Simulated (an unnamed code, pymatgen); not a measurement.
## Powder indexing, worked

A single-phase powder gives the lines below with X-rays of λ = 0.7749 Å. It contains Au, Sr and B. Its calculated density is 10.01 g/cm³.

Calculated pattern (pymatgen): kinematic powder X-ray diffraction, neutral independent atoms without anomalous dispersion, Lorentz-polarisation factor of an unpolarised beam without monochromator, isotropic B of 0.35 Å² (Au), 0.46 Å² (Sr) and 0.72 Å² (B). Listed are lines of intensity 1 or more between 1° and 35°.

```tsv
2θ (°)	I
6.870	8.0
10.332	4.3
12.418	6.0
13.765	1.2
14.632	68.1
16.180	1.8
17.241	100.0
20.141	1.6
20.750	33.2
21.881	1.9
23.195	1.0
23.231	1.2
24.253	2.2
24.985	1.0
25.451	1.5
27.101	56.7
27.733	6.2
29.509	11.8
31.494	19.1
33.087	14.2
34.377	13.4
34.889	11.9
```

Find the lattice, the cell and the symmetry.

A cell with tetragonal axes accounts for every line: 1/d² = (h² + k²)/a² + l²/c². Least squares over the listed lines gives 1/a² = 0.054010 and 1/c² = 0.023913 Å⁻².

```
2θ (°)  1/d² obs  hkl  1/d² calc
 6.870   0.02391  001    0.02391
10.332   0.05401  100    0.05401
12.418   0.07792  101    0.07792
13.765   0.09566  002    0.09565
14.632   0.10802  110    0.10802
16.180   0.13193  111    0.13193
17.241   0.14966  102    0.14966
20.141   0.20368  112    0.20367
20.750   0.21605  200    0.21604
21.881   0.23995  201    0.23995
23.195   0.26922  103    0.26923
23.231   0.27005  210    0.27005
24.253   0.29397  211    0.29396
24.985   0.31169  202    0.31169
25.451   0.32324  113    0.32324
27.101   0.36570  212    0.36570
27.733   0.38261  004    0.38261
29.509   0.43207  220    0.43208
31.494   0.49063  114    0.49063
33.087   0.54010  310    0.54010
34.377   0.58174  302    0.58174
34.889   0.59866  204    0.59865
```

Cell: a = 4.3029 Å, c = 6.4666 Å; volume 119.7 Å³.

In the true structure no condition holds for general hkl: the lattice is primitive. The space group sets no further condition on zones or rows. Absences alone leave P4, P-4, P4/m, P422, P4mm, P-42m, P-4m2 and P4/mmm; intensities must choose among them.

The cell's mass is ρV/1.6605 = 722 u, which 1 × SrB4Au3 (721.76 u each) matches.

The structure behind the pattern is SrB4Au3 in P4/mmm (no. 123):

```csv
site,atom,x,y,z
1a,Au,0,0,0
2h,Au,1/2,1/2,0.7489
1b,Sr,0,0,1/2
4i,B,1/2,0,0.8655
```

The structure is made up (other elements in a known structure type) and was relaxed with DFT (PBE) in that symmetry; it need not be stable.

Measured cost of the runs behind these results (SrB4Au3), all on 4 threads of Arm Neoverse V1, shared host:

| program | run | level | atoms | k-mesh | cutoff | wall time |
| --- | --- | --- | --- | --- | --- | --- |
| pymatgen | X-ray powder pattern | – | – | – | – | 1.4 s |
| unnamed code | cell relaxation | PBE | 8 | 7×7×4 | 420 eV | 38 s |

[Logs are printed without paths, hosts, clocks, repeated set-up lines and the standing remarks that a program may print on its own settings, such as how far it seeks lower states.]

[A formula made up here can match a known compound.]
